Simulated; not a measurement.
**From HSE06 to G0W0: LiCl (Fm-3m)**

Wanted: the gap of LiCl (Fm-3m) with a many-body correction, and the time that it takes.

Calculated with the unnamed code; HSE06, then G0W0 on it, plane waves, PAW.

## Step 1: The starting structure

It takes space group Fm-3m (No. 225, cubic). The conventional cell has a = 5.143 Å, b = 5.143 Å, c = 5.143 Å, α = 90.00°, β = 90.00°, γ = 90.00°. Nearest to Li lie 6 Cl at 2.57 Å. Cl has 6 Li at 2.57 Å nearest. Farther neighbours and most contacts between anions are not listed.

As a file:

```cif
data_structure
_symmetry_space_group_name_H-M 'Fm-3m'
_symmetry_Int_Tables_number 225
_cell_length_a 5.1430
_cell_length_b 5.1430
_cell_length_c 5.1430
_cell_angle_alpha 90.000
_cell_angle_beta 90.000
_cell_angle_gamma 90.000
_cell_volume 136.03
loop_
_atom_site_label
_atom_site_type_symbol
_atom_site_symmetry_multiplicity
_atom_site_Wyckoff_symbol
_atom_site_fract_x
_atom_site_fract_y
_atom_site_fract_z
_atom_site_occupancy
Li1 Li 4 a 0.00000 0.00000 0.00000 1
Cl1 Cl 4 b 0.50000 0.00000 0.00000 1
```

The cell and positions come from the Crystallography Open Database and are kept as given unless a step says otherwise.

The logs state that the PAW files were generated under PBE.

## Step 2: HSE06 levels on the mesh and at listed points

HSE06 mixes in a quarter of exact exchange at short range.

This step: DFT, HSE06, plane waves, PAW; PAW set soft_1.

input.yaml

```yaml
crystal:
  lattice:
    - [0.0, 2.5715, 2.5715]
    - [2.5715, 0.0, 2.5715]
    - [2.5715, 2.5715, 0.0]
  atoms:
    - { symbol: Li, position: [0.0, 0.0, 0.0] }
    - { symbol: Cl, position: [0.5, 0.5, 0.5] }
kpoints:
  mp_grid: { grid: [6, 6, 6] }
  band_path:
    path:
      - [0.0, 0.0, 0.0]
      - [0.5, 0.0, 0.5]
      - [0.625, 0.25, 0.625]
      - [0.375, 0.375, 0.75]
      - [0.5, 0.5, 0.5]
      - [0.5, 0.25, 0.75]
      - [0.075, 0.075, 0.15]
    npoints: 1
hamiltonian:
  xc: hse06
  pseudopotentials: { kind: paw, paw: { folder: soft_1 } }
scf:
  occupations: { method: fixed }
  n_extra_bands: 4
output:
  eigenvalues: true
```

The run is started by

```sh
> dft run input.yaml --threads 24 --pin off --max-ram 82944MiB --backend cuda --events-out ev --progress --plain --runs-dir out --devices 1 --max-vram 78GiB
```

Numbers of over 12 decimals in the logs are rounded to 6 here.

The program printed:

```text
scf.n_extra_bands = 4 over 5 filled bands (N_el = 10.0): the run solves 9 bands
GPUs: using 1 of 1 available (devices: 1).
Engine: dft, aarch64-unknown-linux-gnu
Pseudopotentials: kind: paw
Pseudopotential: Li, paw, valence charge 3, recommended cutoff 420 eV (normal), soft_1/Li.paw
Pseudopotential: Cl, paw, valence charge 7, recommended cutoff 420 eV (normal), soft_1/Cl.paw
Functional definition: HSE06
  parameter a = 0.25
  parameter omega = 0.11/bohr
  exchange = pbe_x - a*pbe_x_sr(omega) + a*exact_x_sr(omega)
  correlation = pbe_c
davidson cushion auto → on  (no smearing: the cushion is to keep the highest requested band from converging to the state above it; pin scf.eigensolver.cushion to override)
device memory: the entry about to start is reckoned to put 0.4 GiB on a device that reports 182.5 GiB free (of which the cap on the GPU budget leaves the run 78.0 GiB)
GPU FFT provider: cuFFT
GPU libraries: cuBLAS 13.8.1, cuFFT 12.4.0, cuSOLVER 12.3.2
GPU matrix products: emulated (plane waves: as basis.precision tells), large ones in fixed point in workspaces of 1.00 GiB
Crystal: 2 atoms, lattice volume = 34.009 Å³
Basis set: ecut = 420 eV, 645 PW (Γ)
Bands: 9, of which v1, the nominal top of the filled ones, is band 5 counted from 1 (4 counted from 0)
Symmetry: 48 space group operations
Space group: Fm-3m (ITA 225), of the structure as read, at distance tolerance 3.2e-5 Å
k-points: 16 of 216
Non-local potential: Li, projectors of the file, l = 0: 3, l = 1: 2, l = 2: 1
Non-local potential: Cl, projectors of the file, l = 0: 2, l = 1: 2, l = 2: 1
PAW form: soft (Blöchl's): semilocal exchange-correlation on the pseudo side does not see the compensation charge
PAW frozen core: Cl, regenerated for the run's functional, and the local potential with it (the file was generated under x = pbe(κ = 0.804, μ = 0.219515), c = pbe(β = 0.066725))
PAW one-centre angular grid: Li, 110 points (default); XC on 160 Gauss nodes
PAW one-centre angular grid: Cl, 110 points (default); XC on 64 Gauss nodes
Initial density: superposition of atomic densities (chi_scale 0.1, normalization cell, long waves kept (reshape's long-wave potential 0.00 eV rms))
Initial wavefunctions: pseudopotential atomic-orbital guess
GPU buffer pool allocated for 15625 grid points (all kernels)
GPU transforms: local potential and band sums: pruned to the plane-wave sphere, on 25×25×25
Functional: x = pbe(κ = 0.804, μ = 0.219515), c = pbe(β = 0.066725), warm-up for x = pbe(κ = 0.804, μ = 0.219515) + 0.25 (exact − pbe) at short range (hse, ω = 0.207870 Å⁻¹), c = pbe(β = 0.066725); HSE06 as pw.x's `hse` composes it (authors' and Libxc's form: `xc: wpbeh`)
SCF iter   1: F=—  HF=-1287.807756 eV  |F-HF|=—  |Δ(HF+E_count)|=         —  Δρ=2.86e-2  dr2=1.95e-1  ethr=1.00e-1  ⟨swp⟩=5.8  Hψ=564  notcnv=0
preconditioner: auto → none  [insulator: Δε(μ)=5.851 eV  Ē_g=13.750 eV  n_scr=8 (ndim 8)  ℏωp=18.0 eV  f_vac=0.000]
SCF iter   2: F=—  HF=-1287.824300 eV  |F-HF|=—  |Δ(HF+E_count)|=   1.65e-2  Δρ=1.36e-2  dr2=4.24e-2  ethr=1.95e-3  ⟨swp⟩=3.7  Hψ=428  notcnv=0
iter 3 solved again at ethr=2.60e-5 eV; its pass at ethr=4.24e-4 eV (dr2=2.60e-3 eV) is discarded
SCF iter   3: F=-1287.832640 eV  HF=-1287.834007 eV  |F-HF|=1.37e-3  |Δ(HF+E_count)|=   9.71e-3  Δρ=2.95e-3  dr2=2.62e-3  ethr=2.60e-5  ⟨swp⟩=2.2  Hψ=781  notcnv=0
SCF 1 stopped early in 3 iterations: F = -1287.832640 eV  dr2 = 2.62e-3
  greatest PAW one-centre occupation: 0.999 electrons in one spin orbital (limit 2), on the Li atom at site 0 (counted from 0), in its partial waves of l = 0
device memory: the entry about to start is reckoned to put 1.1 GiB on a device that reports 182.4 GiB free (of which the cap on the GPU budget leaves the run 78.0 GiB)
GPU FFT provider: cuFFT
GPU libraries: cuBLAS 13.8.1, cuFFT 12.4.0, cuSOLVER 12.3.2
GPU matrix products: emulated (plane waves: as basis.precision tells), large ones in fixed point in workspaces of 1.00 GiB
Initial density: handed on by an earlier stage of this run
Initial wavefunctions: those handed on with the density
GPU buffer pool allocated for 15625 grid points (all kernels)
GPU transforms: local potential and band sums: pruned to the plane-wave sphere, on 25×25×25
Functional: x = pbe(κ = 0.804, μ = 0.219515) + 0.25 (exact − pbe) at short range (hse, ω = 0.207870 Å⁻¹), c = pbe(β = 0.066725); HSE06 as pw.x's `hse` composes it (authors' and Libxc's form: `xc: wpbeh`)
Exchange kernel: α = 0.2500, screened, ω = 0.2079 Å⁻¹, Wigner–Seitz truncation, v(0) = 1045.8599 eV·Å³, q-mesh 6×6×6, nearest image of the exchange supercell L = 21.82 Å, pair-density grid 15×15×15, without the augmentation charges, whose exchange is taken in its separable form by FFT convolution over the k-point mesh (sized by the pseudopotential files, 20×20×20 at the most), smooth part of the exact exchange by density-matrix convolution in up to 1.65 GiB of GPU memory as planned if the GPU has room (build and FFT work areas not counted)
Frozen-core exchange: fock
SCF iter   1: F=—  HF=-1288.688618 eV  |F-HF|=—  |Δ(HF+E_count)|=         —  Δρ=5.15e-3  dr2=5.45e-3  ethr=2.62e-4  ⟨swp⟩=4.0  Hψ=553  notcnv=0
preconditioner: auto → none  [insulator: Δε(μ)=7.582 eV  Ē_g=15.930 eV  n_scr=8 (ndim 8)  ℏωp=18.0 eV  f_vac=0.000]
SCF iter   2: F=—  HF=-1288.688098 eV  |F-HF|=—  |Δ(HF+E_count)|=   5.20e-4  Δρ=1.71e-3  dr2=8.03e-4  ethr=4.96e-5  ⟨swp⟩=3.1  Hψ=409  notcnv=0
SCF iter   3: F=—  HF=-1288.689444 eV  |F-HF|=—  |Δ(HF+E_count)|=   1.35e-3  Δρ=4.94e-4  dr2=9.39e-5  ethr=6.24e-6  ⟨swp⟩=2.8  Hψ=371  notcnv=0
SCF iter   4: F=—  HF=-1288.689439 eV  |F-HF|=—  |Δ(HF+E_count)|=   4.06e-6  Δρ=1.64e-4  dr2=6.44e-6  ethr=7.94e-7  ⟨swp⟩=3.0  Hψ=419  notcnv=0
SCF iter   5: F=-1288.689452 eV  HF=-1288.689452 eV  |F-HF|=2.55e-7  |Δ(HF+E_count)|=   1.25e-5  Δρ=3.43e-5  dr2=8.16e-7  ethr=5.03e-8  ⟨swp⟩=3.2  Hψ=448  notcnv=0
SCF 2 stopped early in 5 iterations: F = -1288.689452 eV  dr2 = 8.16e-7
hybrid outer 1: dexx = +1.580e-3 eV, tail = 3.87e-6 eV
GPU FFT provider: cuFFT
GPU libraries: cuBLAS 13.8.1, cuFFT 12.4.0, cuSOLVER 12.3.2
GPU matrix products: emulated (plane waves: as basis.precision tells), large ones in fixed point in workspaces of 1.00 GiB
GPU buffer pool allocated for 15625 grid points (all kernels)
GPU transforms: local potential and band sums: pruned to the plane-wave sphere, on 25×25×25
Exchange kernel: α = 0.2500, screened, ω = 0.2079 Å⁻¹, Wigner–Seitz truncation, v(0) = 1045.8599 eV·Å³, q-mesh 6×6×6, nearest image of the exchange supercell L = 21.82 Å, pair-density grid 15×15×15, without the augmentation charges, whose exchange is taken in its separable form by FFT convolution over the k-point mesh (sized by the pseudopotential files, 20×20×20 at the most), smooth part of the exact exchange by density-matrix convolution in up to 1.65 GiB of GPU memory as planned if the GPU has room (build and FFT work areas not counted)
Frozen-core exchange: fock
SCF iter   1: F=—  HF=-1288.689472 eV  |F-HF|=—  |Δ(HF+E_count)|=         —  Δρ=2.03e-5  dr2=1.29e-7  ethr=1.94e-7  ⟨swp⟩=2.0  Hψ=352  notcnv=0
preconditioner: auto → none  [insulator: Δε(μ)=7.677 eV  Ē_g=15.989 eV  n_scr=8 (ndim 8)  ℏωp=18.0 eV  f_vac=0.000]
iter 2 solved again at ethr=2.18e-11 eV; its pass at ethr=1.28e-9 eV (dr2=2.18e-9 eV) is discarded
SCF iter   2: F=-1288.689472 eV  HF=-1288.689472 eV  |F-HF|=1.90e-9  |Δ(HF+E_count)|=   7.99e-9  Δρ=5.51e-6  dr2=4.23e-9  ethr=2.18e-11  ⟨swp⟩=2.6  Hψ=845  notcnv=0
SCF 3 converged in 2 iterations: F = -1288.689472 eV  dr2 = 4.23e-9
hybrid outer 2: dexx = +1.779e-8 eV, tail = 9.15e-9 eV, Δε = 1.73e-3 eV (about 1.23e-4 eV left of the loop's levels)
device memory: the entry about to start is reckoned to put 0.3 GiB on a device that reports 181.8 GiB free (of which the cap on the GPU budget leaves the run 78.0 GiB)
NSCF: frozen V_eff on 7 k-points
hybrid SCF converged: 2 outer / 7 inner (+3 warm-up), last move |dexx| = 1.78e-8 eV, tail = 9.15e-9 eV
Stability not checked: this state was not tested for a lower state beside it, because the functional holds exact exchange (a hybrid, or Hartree-Fock), whose exchange loop this test does not read (fock_operator; see scf.lower_state_search)
Free energy (F): -1288.689472 eV
Frozen-core exchange: fock
Harris-Foulkes:  -1288.689472 eV  (|F-HF|=1.90e-9)
Internal energy: -1288.689472 eV  (E = F + TS)
E sigma→0 (E₀):  -1288.689472 eV
Fermi energy:    0.659798 eV
--- Per-component energies (eV) ---
  E_band       = -122.095619
  E_kinetic    = 169.938706
  E_local      = -328.860056  (includes V_loc(G=0)·N_el)
  E_nonlocal   = 11.346391
  E_hartree    = 96.758200
  E_xc         = -94.462677
  E_vxc        = -103.476128  (∫ρ·V_xc dr)
  E_exx        = -26.836808  (= α·E_x^exact, valence–valence)
  E_paw        = -680.118211  (= ΣΔE_a)
  E_vpaw       = -10.887697  (= ΣTr[D̂ρ^β])
  E_aug_tail   = 0.000364  (compensation charges beyond the density's cutoff)
  E_ewald      = -436.344230
  E_core_change = -0.111150  (= ΣΔE_core)
  E_smearing   = -0.000000  (= −TS)
  E_closure    = 0.000000  (closes the sum)
  Σ components = -1288.689472   (vs F -1288.689472, Δ=2.27e-13)
--- Band table (eV; the first three rows and the last of 16) ---
  k-point 0: bands = ["-45.6221", "-13.9704", "0.6598", "0.6598", "0.6598", "8.3366", "14.0201", "14.0201", "14.0201"]
  k-point 1: bands = ["-45.6214", "-13.8303", "-0.2436", "0.5850", "0.5850", "9.0514", "13.0054", "13.6475", "13.6475"]
  k-point 2: bands = ["-45.6200", "-13.5260", "-1.7078", "0.4459", "0.4459", "9.0888", "12.1737", "12.1737", "13.9116"]
  k-point 15: bands = ["-45.6180", "-13.1062", "-2.0179", "-1.0871", "-0.4788", "10.8018", "11.4397", "13.5443", "13.6269"]
```

It took 2.6 s on 1 × NVIDIA GB200 (shared by 2 runs) with 24 threads of Arm Neoverse V2, shared host; peak memory 1.2 GiB.

Reading the cycles: dr2 is the Hartree energy of the density residual (eV), the measure of convergence; HF is the Harris–Foulkes estimate of the energy, which meets the free energy F at convergence.

Numbers from this step:

| Quantity | Value |
| --- | --- |
| gap | 7.675 eV |
| valence top at | k = (0.075, 0.075, 0.150) |
| conduction bottom at | Γ |
| least direct gap | 7.677 eV |
| exact-exchange fraction | 0.25 |

Over mesh and listed points the gap is 7.675 eV, from k = (0.075, 0.075, 0.150) to k = Γ. The least direct gap found is 7.677 eV, at k = Γ. On the 6×6×6 mesh alone the same run gives 7.677 eV, so that mesh misses an edge of HSE06: 7.677 − 7.675 = +0.002 eV.

[end of part 1 of 2]

[Paths, hosts, dates, memory and timing lines, banners, echoed tables and standing remarks are left out of the program output.]

[Logs are printed without paths, hosts, clocks, repeated set-up lines and the standing remarks that a program may print on its own settings, such as how far it seeks lower states.]

[Runs of the session that timed out or met a known fault of the program may be left out.]

[Cells called generated may have been cut or substituted from an entry of the Crystallography Open Database or the Materials Project.]

[Hosts, paths, dates, database ids (printed as entryN), source tags and the programs' standing remarks are cut or masked in the printed files.]

[Where an RPA ε∞ is given, it is that of the G0W0 mesh and is not shown converged in it. Names of k-points follow the symmetry that the program found, which can be lower than the space group named. Band edges on a path are those of the sampled points; other points can move an edge, and change direct to indirect where valleys lie close.]

[Hybrid gaps are those of their k-mesh and are not shown converged in it.]
